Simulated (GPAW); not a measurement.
# 1T-SbSI monolayer: simulated STM images, part 2 of 2

What would a tunnelling microscope show on 1T-SbSI monolayer?

GPAW 26.7.0; GPAW, PAW setups; layer in a repeated cell with vacuum, relaxation of atoms and in-plane cell (the session's first sound run).

So far. Step 2 (Relaxation): The relaxation lowered the energy of the cell by 0.410 eV (energies extrapolated to zero smearing; the optimiser's log prints free energies). The largest force left on a free atom is 0.013 eV/Å.

## (3) The slab's potential (continued)

Level of this step: GPAW, PAW setups; slab in vacuum (GPAW).

Local density of states summed over the bias window over a1 and a2. Sample bias 1.5 V, constant height 3.0 Å over the top atom.

Values in units of 1e-5 arbitrary, 12 rows by 16 columns, each cell a mean:
```
3.5 3.5 3.5 3.6 3.6 3.6 3.7 3.7 3.7 3.7 3.6 3.6 3.5 3.5 3.5 3.5
3.5 3.5 3.6 3.7 3.8 3.9 3.9 4.0 3.9 3.8 3.7 3.7 3.6 3.5 3.5 3.5
3.5 3.6 3.7 3.8 4.0 4.1 4.1 4.1 4.0 3.8 3.7 3.6 3.5 3.4 3.4 3.4
3.5 3.6 3.8 4.0 4.1 4.2 4.2 4.1 3.9 3.8 3.6 3.4 3.3 3.3 3.3 3.3
3.5 3.7 3.9 4.0 4.2 4.2 4.1 4.0 3.8 3.6 3.4 3.2 3.1 3.1 3.2 3.3
3.5 3.7 3.9 4.0 4.0 4.0 3.9 3.7 3.5 3.3 3.1 3.0 3.0 3.0 3.1 3.3
3.5 3.7 3.8 3.8 3.8 3.8 3.6 3.4 3.2 3.1 2.9 2.9 2.9 3.0 3.1 3.3
3.5 3.6 3.7 3.7 3.6 3.5 3.4 3.2 3.0 2.9 2.8 2.8 2.9 3.0 3.1 3.3
3.5 3.6 3.6 3.6 3.5 3.3 3.2 3.1 2.9 2.9 2.8 2.8 2.9 3.0 3.2 3.3
3.5 3.5 3.5 3.5 3.4 3.3 3.2 3.1 3.0 3.0 3.0 3.0 3.1 3.2 3.3 3.4
3.5 3.5 3.5 3.5 3.4 3.3 3.2 3.2 3.2 3.2 3.2 3.2 3.3 3.3 3.4 3.5
3.6 3.5 3.5 3.5 3.4 3.4 3.4 3.4 3.4 3.4 3.4 3.4 3.4 3.5 3.5 3.5
```
Columns: a1 from 0 to 0.95; rows upwards: a2 from 0 to 0.95.

The layer is gapped, so the Fermi level lies somewhere inside the gap, set by smearing and numerics, and these work functions are no property of the material; the band edges below the vacuum level are. The potential is flat to 1.5e-4 eV/Å where it is read, so the vacuum is wide enough.

## (4) A changed run

One more run, with changed settings.

Contents of run.py:

```python
import json
import numpy as np
from ase import Atoms
from gpaw import GPAW, PW
from gpaw.external import ConstantElectricField

slab = Atoms(
    ['I', 'Sb', 'S'],
    positions=[
        [2.04192, 1.17891, 7.00000],
        [0.00000, -0.00000, 9.13938],
        [0.00000, 2.35781, 10.44610]],
    cell=[[4.08384, 0.0, 0.0], [-2.04192, 3.53672, 0.0], [0.0, 0.0, 17.4461]],
    pbc=[True, True, False])

slab.calc = GPAW(mode=PW(400), xc='PBE', kpts={'size': (9, 9, 1), 'gamma': True},
                 occupations={'name': 'fermi-dirac', 'width': 0.05}, nbands='160%',
                 convergence={'density': 1e-05}, maxiter=75,
                 poissonsolver={'dipolelayer': 'xy'},
                 external=ConstantElectricField(3.0, [0, 0, 1]),
                 symmetry={'tolerance': 1e-3}, txt='slab.txt')
result = {}
energy = slab.get_potential_energy()
fermi = slab.calc.get_fermi_level()
v = slab.calc.get_electrostatic_potential().mean((0, 1)) - fermi
n = slab.calc.get_pseudo_density().mean((0, 1))
L = slab.cell[2, 2]
z = np.arange(len(v)) * L / len(v)
low, high = slab.positions[:, 2].min(), slab.positions[:, 2].max()
below, above = np.interp([low - 4.8, high + 4.8], z, v)
slopes = [np.interp(x, z, np.gradient(v, z)) for x in (low - 4.8, high + 4.8)]
eps = np.array([[slab.calc.get_eigenvalues(k, s) for k in range(len(slab.calc.get_ibz_k_points()))]
                for s in range(slab.calc.get_number_of_spins())]) - fermi
top, bottom = eps[eps < 0].max(), eps[eps > 0].min()
dipole = slab.get_dipole_moment()[2]
print(f'energy {energy:.4f} eV, Fermi level {fermi:.4f} eV, dipole {dipole:.5f} e A')
print(f'potential 4.8 A off the faces, from the Fermi level: lower {below:.4f} eV, upper {above:.4f} eV')
print(f'slope of the potential there: lower {slopes[0]:.5f}, upper {slopes[1]:.5f} eV/A')
print(f'nearest levels on the mesh: {top:.4f} and {bottom:.4f} eV')
print('magnetic moment', round(slab.get_magnetic_moment(), 3))
result.update(energy=energy, fermi=fermi, dipole=dipole, below=below, above=above, slopes=slopes, edges=[top, bottom],
              z=z.tolist(), v=v.tolist(), n=n.tolist(), positions=slab.positions.tolist(),
              forces=slab.get_forces(apply_constraint=False).tolist(), moments=slab.get_magnetic_moments().tolist())
json.dump(result, open('result.json', 'w'))
```

Started as:

```bash
$ OMP_NUM_THREADS=1 OPENBLAS_NUM_THREADS=1 python run.py
```

The log of the run:

```text
energy -13.0794 eV, Fermi level -4.4971 eV, dipole 1.97745 e A
potential 4.8 A off the faces, from the Fermi level: lower 21.7601 eV, upper -1.3106 eV
slope of the potential there: lower -1.72138, upper 0.03728 eV/A
nearest levels on the mesh: -0.0929 and 0.0448 eV
magnetic moment 0.0
```

It took 51 s on 1 thread of INTEL XEON PLATINUM 8581C at 2.10GHz (Emerald Rapids), shared host; peak memory 0.3 GiB.

The run finished. A setting was moved off its sound value on purpose, so it serves as a test and not as the result.

The fault put into the input: a field far too strong (field = 3.0).

The two runs compared:

```
                     quantity  this run  sound run  difference
dipole along the normal (e·Å)    1.9775  -0.032751        2.01
```

The dipole along the normal changes sign: 1.98 e·Å against -0.0328 e·Å.

## (5) What came out

```
work function, upper and lower face (Fermi level placed in the gap by the smearing) : 5.297 and 4.887 eV
ionisation energy from the upper face (highest filled level on the mesh)            : 6.13 eV
electron affinity from the upper face (lowest empty Kohn-Sham level on the mesh)    : 4.56 eV
dipole along the normal                                                             : -0.0328 e Å
corrugation at -2 V                                                                 : 0.541 Å
corrugation at -1 V                                                                 : 0.855 Å
corrugation at 1.5 V                                                                : 0.194 Å
```

**Reading.** The corrugation at constant current is largest at -1 V, where the tip height varies by 0.86 Å over the cell. Negative sample bias images filled states, positive bias empty ones. The two faces differ by 0.41 eV, the step that the slab's dipole makes (e p/(ε0 A) gives 0.41 eV), so the dipole layer is needed. The levels nearest the Fermi level on the mesh lie 1.57 eV apart, so the slab is gapped there: the smearing puts the Fermi level inside the gap, and from either face the ionisation energy is the work function plus 0.83 eV. Both are Kohn-Sham levels on the mesh, and semilocal gaps are too small, so the affinity tends to come out too large and the ionisation energy too small. The images are of Tersoff-Hamann type: an s-wave tip, no tip-sample forces, heights closer than in a microscope. With elements this heavy, spin-orbit coupling can move band edges by tenths of an eV. The relaxation of atoms and cell ran in a fully periodic cell without the dipole layer, so the atoms of this polar layer felt a small spurious field. Biases count from a Fermi level whose place in the gap is arbitrary, so only their reach past the band edges has a meaning. The layer's cell and atoms come from the relaxation; spin-orbit coupling and temperature are left out.

[Logs are printed without paths, hosts, clocks, repeated set-up lines and the standing remarks that a program may print on its own settings, such as how far it seeks lower states.]

[Hosts, paths, dates, database ids (printed as entryN), source tags and the programs' standing remarks are cut or masked in the printed files.]
